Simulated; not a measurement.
# Band gap of PtSe2/PtSe2 (aligned bilayer) from density functionals to GW, part 2 of 2

Aim: the gap of PtSe2/PtSe2 (aligned bilayer) at several levels of theory on one structure, with the time that each takes.

Density functionals, hybrids and G0W0, plane waves, PAW. Known limits of the many-body steps: finite bands, screening cutoff and k mesh; no spin-orbit coupling in G0W0; no spin polarisation; screening cutoff under 40 eV in some runs.

So far. Step 4 (HSE06 on the 6×6×1 mesh): Over mesh and listed points the gap is 1.145 eV, from k = (0.067, 0.067, 0.000) to k = (0.250, 0.000, 0.000). The least direct gap found is 1.626 eV, at k = (0.200, 0.000, 0.000). On the 6×6×1 mesh alone the same run gives 1.515 eV, so that mesh misses an edge of HSE06: 1.515 − 1.145 = +0.370 eV. HSE06 against PBE: 1.145 − 0.632 = +0.513 eV, with the same mesh, files and cutoff, and both edges at the same k points.

In doubt: masses and optical values from hybrid runs of this build are listed as unsure (step 6), which bears on the screening that GW takes from such a start.

**6. G0W0@HSE06, 6×6×1 mesh, 127 empty bands, screening to 31 eV, PAW set soft_1 files**

This step: G0W0 on HSE06, plane waves, PAW; PAW set soft_1.

File input.yaml:

```yaml
crystal:
  lattice:
    - [3.74, 0.0, 0.0]
    - [-1.87, 3.2389350102, 0.0]
    - [0.0, 0.0, 39.5]
  atoms:
    - { symbol: Pt, position: [0.0, 0.0, 0.4300956978] }
    - { symbol: Se, position: [0.3333333333, 0.6666666667, 0.4630343396] }
    - { symbol: Se, position: [0.6666666667, 0.3333333333, 0.3969395353] }
    - { symbol: Pt, position: [0.3333333333, 0.6666666667, 0.5699043022] }
    - { symbol: Se, position: [0.6666666667, 0.3333333333, 0.6030604647] }
    - { symbol: Se, position: [0.0, 0.0, 0.5369656604] }
  periodic: [true, true, false]
kpoints:
  mp_grid: { grid: [6, 6, 1] }
hamiltonian:
  xc: hse06
  pseudopotentials: { kind: paw, paw: { folder: soft_1 } }
scf:
  occupations: { method: fixed }
gw:
  n_empty_bands: 127
  ecut_chi: 31
  qp_bands: [v2, c2]
  qp_kpoints: band_edges
  screening: { model: contour_deformation }
```

Launch:

```bash
dft run input.yaml --threads 32 --pin off --max-ram 82944MiB --backend cuda --events-out ev --progress --plain --runs-dir out --devices 1 --max-vram 78GiB
```

Numbers of over 12 decimals in the logs are rounded to 6 here.

Output:

```text
GPUs: using 1 of 1 available (devices: 1).
[...]
Crystal: 6 atoms, lattice volume = 478.488 Å³
Basis set: ecut = 420 eV, 9409 PW (Γ)
Bands: 60, of which v1, the nominal top of the filled ones, is band 50 counted from 1 (49 counted from 0)
Symmetry: 12 space group operations
[...]
k-points: 7 of 36
[...]
1    50     -5.6985   -18.3351     1.7857   -17.1553  0.7621    -5.0993    -5.0925  root
     1    51     -4.0425   -15.8268    -2.1402   -18.8719  0.7684    -3.1136    -3.1376  root
     1    52     -3.7355   -15.9248    -2.2189   -19.0743  0.7630    -2.7747    -2.8049  root
[...]
6    49     -7.5489   -23.4718     3.2730   -20.9181  0.7361    -6.8442    -6.8295  root
     6    50     -7.5489   -23.4718     3.2730   -20.9181  0.7361    -6.8442    -6.8295  root
     6    51     -4.1836   -15.0457    -2.3804   -18.2749  0.7649    -3.3140    -3.3348  root
     6    52     -3.7762   -15.6554    -2.4893   -19.0532  0.7572    -2.8390    -2.8677  root
```

The job ended after 20 s (1 × NVIDIA GB200 (shared by 2 runs) with 32 threads of Arm Neoverse V2, shared host; peak memory 2.5 GiB).

Numbers from this step:

| Property | Result |
| --- | --- |
| bands summed | 177 |
| plane waves in the screening matrix | 197 |
| G0W0 gap over the corrected points | 1.758 eV |
| k of the valence top | 0, 0.1667, 0 |
| k of the conduction bottom | 0.3333, 0.3333, 0 |
| starting gap on the mesh | 1.515 eV |
| Z at the valence top | 0.7621 |
| Z at the conduction bottom | 0.7649 |
| least direct G0W0 gap over the corrected points | 1.955 eV |

Over 6 of 7 irreducible mesh points the G0W0 gap is 1.758 eV, from k = (0.000, 0.167, 0.000) to k = (0.333, 0.333, 0.000). The HSE06 gap of this run on the mesh is 1.515 eV. The two states that bound the G0W0 gap lie that far apart at the start, so the correction of the gap is 1.758 − 1.515 = +0.243 eV. G0W0@HSE06 against G0W0@PBE with 324 bands: 1.758 − 1.446 = +0.312 eV. The runs also differ in empty bands (274 and 127) and screening cutoff (eV) (52.0 and 31), so how much of this comes from the start alone is not known.

**7. Gap and time by level**

Each gap is the least one over the points named; times are wall times on shared hosts, not benchmarks. A G0W0 time includes the run's own self-consistent start. Runs with listed points see these and the mesh alone, so an edge that moves elsewhere is missed.

| level | mesh | files, cutoff | bands summed, screening | points | gap (eV) | valence top | conduction bottom | least direct gap (eV) | time |
| --- | --- | --- | --- | --- | --- | --- | --- | --- | --- |
| PBE | 6×6×1 | soft_1 PAW, 420 eV | - | mesh and path | 0.632 | (0.067, 0.067, 0.000) | (0.250, 0.000, 0.000) | 1.071 | 1.7 s |
| PBE+SOC | 6×6×1 | soft_1 PAW, 420 eV | - | mesh and listed points | 0.618 | (0.067, 0.067, 0.000) | (0.250, 0.000, 0.000) | 1.012 | 2.3 s |
| HSE06 | 6×6×1 | soft_1 PAW, 420 eV | - | mesh and listed points | 1.145 | (0.067, 0.067, 0.000) | (0.250, 0.000, 0.000) | 1.626 | 15 s |
| G0W0@PBE | 6×6×1 | soft_1 PAW, 420 eV | 324, 52 eV | 6 of 7 irreducible mesh points | 1.446 | (0.000, 0.167, 0.000) | (0.333, 0.333, 0.000) | 1.643 | 7.8 s |
| G0W0@HSE06 | 6×6×1 | soft_1 PAW, 420 eV | 177, 31 eV | 6 of 7 irreducible mesh points | 1.758 | (0.000, 0.167, 0.000) | (0.333, 0.333, 0.000) | 1.955 | 20 s |

**8. What came out**

```json
{
  "PBE, over mesh and path": "0.632 eV",
  "PBE+SOC, over mesh and listed points": "0.618 eV",
  "HSE06, over mesh and listed points": "1.145 eV",
  "G0W0@PBE, over 6 of 7 irreducible mesh points": "1.446 eV",
  "G0W0@HSE06, over 6 of 7 irreducible mesh points": "1.758 eV",
  "known limits": "finite bands, screening cutoff and k mesh; no spin-orbit coupling in G0W0; no spin polarisation; screening cutoff under 40 eV in some runs"
}
```

The rows run from 0.618 eV (PBE+SOC) to 1.758 eV (G0W0@HSE06). They differ in bands and screening cutoff of G0W0 and the points over which the gap was sought as well as in level, so only pairs that share these are like for like. PBE+SOC against PBE: 0.618 − 0.632 = −0.014 eV, with the same mesh, set of files (read in its fully relativistic form for the spin-orbit run) and cutoff, and both edges at the same k points. The spin-orbit run sees mesh and listed points alone, so its gap is an upper bound: the coupling can move an edge off these points, and the change over the zone, its sign included where it is small, is not known. HSE06 against PBE: 1.145 − 0.632 = +0.513 eV, with the same mesh, files and cutoff, and both edges at the same k points. G0W0@PBE moves the gap of its own start on the mesh by 1.446 − 0.937 = +0.509 eV, between the same two levels. Over mesh and path, PBE puts the valence top at k = (0.067, 0.067, 0.000) and conduction bottom at k = (0.250, 0.000, 0.000), where no G0W0 correction was computed. The G0W0 gap over the whole zone is therefore not known from this run; at its settings it can only be equal to or under the 1.446 eV found, and no correction is carried over from another point. For the start itself the gap is 0.632 eV over mesh and path and 0.937 eV on the mesh of the G0W0 run. G0W0@HSE06 moves the gap of its own start on the mesh by 1.758 − 1.515 = +0.243 eV, between the same two levels. Over mesh and listed points, HSE06 puts the valence top at k = (0.067, 0.067, 0.000) and conduction bottom at k = (0.250, 0.000, 0.000), where no G0W0 correction was computed. The G0W0 gap over the whole zone is therefore not known from this run; at its settings it can only be equal to or under the 1.758 eV found, and no correction is carried over from another point. For the start itself the gap is 1.145 eV over mesh and listed points and 1.515 eV on the mesh of the G0W0 run. What spin-orbit coupling does to the G0W0 levels was not computed, so no sum with the G0W0 gap is formed. For G0W0@PBE: no second run with other bands and screening cutoff is shown, so the distance to the basis limit is not known. The other G0W0 rows are shown at one basis each (177 bands), so their distance from the limit is not known here. The G0W0 runs are scalar-relativistic. The runs have no spin polarisation, and the cell holds Pt; whether a magnetic state lies lower is not shown here. Where d states form a band edge, one-shot GW is known to depend on its start; the orbital character of the edges was not analysed here. No pair of G0W0 runs that differ in the mesh alone is shown (6×6×1 is a supercell whose nearest images lie 22 Å apart), so the error from the mesh is not known here. G0W0 is shown with one set of atomic data (soft_1 PAW), so the error from the files is not known here. A screening cutoff under 40 eV is crude: G0W0@HSE06 with 177 bands at 31 eV.

[Paths, hosts, dates, memory and timing lines, banners, echoed tables and standing remarks are left out of the program output.]

[Logs are printed without paths, hosts, clocks, repeated set-up lines and the standing remarks that a program may print on its own settings, such as how far it seeks lower states.]

[Runs of the session that timed out or met a known fault of the program may be left out.]

[Cells called generated may have been cut or substituted from an entry of the Crystallography Open Database or the Materials Project.]

[Hosts, paths, dates, database ids (printed as entryN), source tags and the programs' standing remarks are cut or masked in the printed files.]
